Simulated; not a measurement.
Consider NiTe2 (1T sheet).

The cell holds 3 atoms: 1 Ni and 2 Te. Its edges and angles: a = 3.796 Å, b = 3.796 Å, c = 30.324 Å, α = 90.0°, β = 90.0°, γ = 120.0°. Vacuum lies along c.

```xyz
3
Lattice="0.0000 2.6845 2.6845 2.6845 -2.6845 0.0000 17.5074 17.5074 -17.5074" Properties=species:S:1:pos:R:3
Ni    5.5604    5.5604   -5.5604
Te    8.1334    5.4490   -5.4490
Te    5.6719    5.6719   -2.9874
```

The structure was relaxed with PBE. The structure was generated from a model, not taken from a measurement. The runs that relaxed it are not among those shown. The program's search for lower electronic states was switched off, so nothing shows that the state found is the lowest. Spin-orbit coupling is left out unless a run names it. PAW set soft_2, made with PBE.

A constrained-RPA run (non-magnetic PBE; Ni d + anion p, bands v9 to c2, 6×6×1 mesh, medium accuracy) builds 11 functions on bands 7.5 eV wide, with 18.0 electrons in the window. The bare on-site interaction is 25.0 eV and the bare J 0.86 eV.

**Question.** Estimate U, U′ and J.

On the Ni d shell, U = 7.97 eV (32 % of the bare value), U′ = 6.57 eV, J = 0.70 eV.

The parent state is non-magnetic and the interaction static (zero frequency); U depends on the window and the orbitals, so it belongs to this model alone. A window that holds the anion p bands defines a model with explicit ligands; its U belongs to that model and is not the U of DFT+U.

Cost of the run (SCF and constrained RPA, PBE, NiTe2, 3 atoms, k-mesh 6×6×1, cutoff 420 eV, screening k-mesh 6×6×1): 15 min of wall time on 8 threads of Arm Neoverse V1, shared host.

[Paths, hosts, dates, memory and timing lines, banners, echoed tables and standing remarks are left out of the program output.]

[Logs are printed without paths, hosts, clocks, repeated set-up lines and the standing remarks that a program may print on its own settings, such as how far it seeks lower states.]

[Runs of the session that timed out or met a known fault of the program may be left out.]

[Hosts, paths, dates, database ids (printed as entryN), source tags and the programs' standing remarks are cut or masked in the printed files.]
